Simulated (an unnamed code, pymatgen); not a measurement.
# Indexing a powder pattern

Radiation: neutrons of λ = 1.622 Å. One phase. Its formula is SrSc3Al.

Simulated with pymatgen: kinematic powder neutron diffraction, constant wavelength, bound coherent scattering lengths of natural elements, Lorentz factor 1/(sin² θ cos θ), nuclear scattering alone; isotropic B of 1.21 Å² (Sr), 1.12 Å² (Sc) and 1.25 Å² (Al). Listed are lines of intensity 2 or more between 5° and 95°.

2θ in degrees (relative intensity): 17.357 (11), 30.301 (100), 35.130 (76), 39.438 (8.3), 50.528 (74), 53.831 (5.6), 60.060 (78), 63.028 (32), 65.920 (3.1), 74.252 (18), 76.946 (4.7), 82.253 (44), 84.879 (58), 87.494 (3.8)

Q: What are the crystal system, the lattice parameters and the possible space groups?

Take 1/d² = (2 sin θ/λ)² for each line. The values are whole multiples N of one number, 0.034617 Å⁻², so the metric is cubic with N = h² + k² + l².

```
2θ (°)  1/d² (Å⁻²)   N       hkl  a = d√N (Å)
17.357     0.03462   1       100       5.3748
30.301     0.10385   3       111       5.3746
35.130     0.13847   4       200       5.3746
39.438     0.17309   5       210       5.3747
50.528     0.27694   8       220       5.3747
53.831     0.31155   9  221, 300       5.3747
60.060     0.38079  11       311       5.3747
63.028     0.41541  12       222       5.3747
65.920     0.45003  13       320       5.3747
74.252     0.55388  16       400       5.3747
76.946     0.58849  17  410, 322       5.3747
82.253     0.65773  19       331       5.3747
84.879     0.69235  20       420       5.3747
87.494     0.72696  21       421       5.3747
```

Cell: a = 5.3747 Å; volume 155.3 Å³.

In the true structure no condition holds for general hkl: the lattice is primitive. The space group sets no further condition on zones or rows. Absences alone leave P23, Pm-3, P432, P-43m and Pm-3m; intensities must choose among them.

In the model, 1 formula unit of SrSc3Al fills the cell, 31.1 Å³ a site, density 2.67 g/cm³.

The structure behind the pattern is SrSc3Al in Pm-3m (no. 221):

| site | atom | x | y | z |
| --- | --- | --- | --- | --- |
| 1a | Sr | 0 | 0 | 0 |
| 3c | Sc | 1/2 | 1/2 | 0 |
| 1b | Al | 1/2 | 1/2 | 1/2 |

The structure is made up (other elements in a known structure type) and was relaxed with DFT (PBE) in that symmetry; it need not be stable.

Wall times of the underlying runs (SrSc3Al), all on 4 threads of Arm Neoverse V1, shared host:

| program | run | level | atoms | k-mesh | cutoff | wall time |
| --- | --- | --- | --- | --- | --- | --- |
| pymatgen | neutron powder pattern | – | – | – | – | 1.6 s |
| unnamed code | cell relaxation | PBE | 5 | 6×6×6 | 420 eV | 10 s |

[Logs are printed without paths, hosts, clocks, repeated set-up lines and the standing remarks that a program may print on its own settings, such as how far it seeks lower states.]

[A formula made up here can match a known compound.]
